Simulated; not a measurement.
Records of electronic-structure calculations.

### Surface bands of Li(110), 23 layers

The cell holds 23 atoms: 23 Li. Its edges and angles: a = 3.022 Å, b = 3.022 Å, c = 72.292 Å, α = 90.0°, β = 90.0°, γ = 70.5°. Vacuum lies along c.

* method: plane-wave DFT, PBE, built-in PAW
* program: unnamed code
* settings of one run: cutoff 420 eV, 14×14×1 k-mesh, Fermi-Dirac occupations, smearing width 0.05 eV, surface Li(110), 23 layers
* cost: 3 runs, 36 min in all on 2 threads of Arm Neoverse N1, shared host (the runs of this entry)
* notes: The program’s warnings: xc potential rough in thin density. The in-plane lattice is held at a typed value, so part of the relaxation answers the strain against the functional’s own lattice constant. Image-potential states are missing at this level, since the potential falls off too fast in the vacuum.
* work function: 3.20 eV
* surface-weighted level nearest the Fermi level at the zone centre: 0.350 eV
* surface-weighted level nearest the Fermi level at [0.5,0,0]: 0.276 eV

2 levels at the symmetry points, from 3 eV under the Fermi level to 2.0 eV over it, pass the bound for weight on the outer layers; the nearest lies at +0.28 eV at [0.5,0,0]. Levels are listed where the outer two layers of both faces together hold 0.3 more of the projected weight than an even spread would give them (0.9 at most); these levels are without spin-orbit coupling; free-electron-like surface states are only partly caught by such projections, and levels that are merely confined by the slab can pass too.

[Hosts, paths, dates, database ids (printed as entryN), source tags and the programs' standing remarks are cut or masked in the printed files.]

[Maps of the electrostatic potential energy from the program leave out the sawtooth potential of an applied field or a dipole correction, so their vacuum need not be flat; planar profiles and work functions include it.]
